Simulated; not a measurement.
# Calculated records

**Stack of 2H-MoSSe under blue phosphorene, shifted by two thirds of the diagonal in a perpendicular field**

The cell holds 5 atoms: 1 Se, 1 Mo, 1 S and 2 P. Its edges and angles: a = 3.194 Å, b = 3.194 Å, c = 26.180 Å, α = 90.0°, β = 90.0°, γ = 120.0°. Regions: layer 1: 2H-MoSSe, 3 atoms (1 Se, 1 Mo and 1 S); layer 2: blue phosphorene, 2 atoms (2 P). Vacuum lies along c.

```xyz
5
Lattice="3.1941 0.0000 0.0000 -1.5971 2.7662 0.0000 0.0000 0.0000 26.1799" Properties=species:S:1:pos:R:3
Se    0.0000    1.8441    9.0000
Mo    0.0000    0.0000   10.6858
S     0.0000    1.8441   12.2009
P     0.0000    1.8441   15.9339
P     0.0000    0.0000   17.1799
```

```yaml
method: plane-wave DFT, LDA, built-in PAW (and 4 further levels or steps)
program: unnamed code
settings_of_one_run: cutoff 420 eV, 18×18×1 k-mesh, smearing width 0.02585 eV, 2 layers
cost: 13 runs, 5.1 min in all on 4 threads of Arm Neoverse V2, shared host (the runs of this entry)
notes: The program’s warnings: xc potential rough in thin density. Semilocal functionals give gaps that are too small, and excitons are not included. The field series itself is without spin-orbit coupling.
gap_without_field: 1.48 eV
ionisation_energy_upper_face: 5.98 eV
electron_affinity_upper_face: 4.50 eV
step_between_the_vacuum_levels: 0.591 eV
equivalent_conductor_thickness_atoms_held: 9.38 Å
equivalent_conductor_thickness_atoms_relaxed: 9.38 Å
largest_split_over_2k_that_stays_linear_in_k_at_0_v_a: 0.332 eV Å
largest_split_over_2k_that_stays_linear_in_k_at_0p2_v_a: 0.408 eV Å
```

The induced dipole equals that of a perfect conductor 9.38 Å thick, while the outer atoms lie 8.18 Å apart; an out-of-plane ε follows only once a thickness t is chosen, by 1 − 1/ε = 9.38 Å / t. The two faces differ: the vacuum level above lies 0.59 eV higher than the one below.

[Logs are printed without paths, hosts, clocks, repeated set-up lines and the standing remarks that a program may print on its own settings, such as how far it seeks lower states.]

[Hosts, paths, dates, database ids (printed as entryN), source tags and the programs' standing remarks are cut or masked in the printed files.]

[Maps of the electrostatic potential energy from the program leave out the sawtooth potential of an applied field or a dipole correction, so their vacuum need not be flat; planar profiles and work functions include it.]
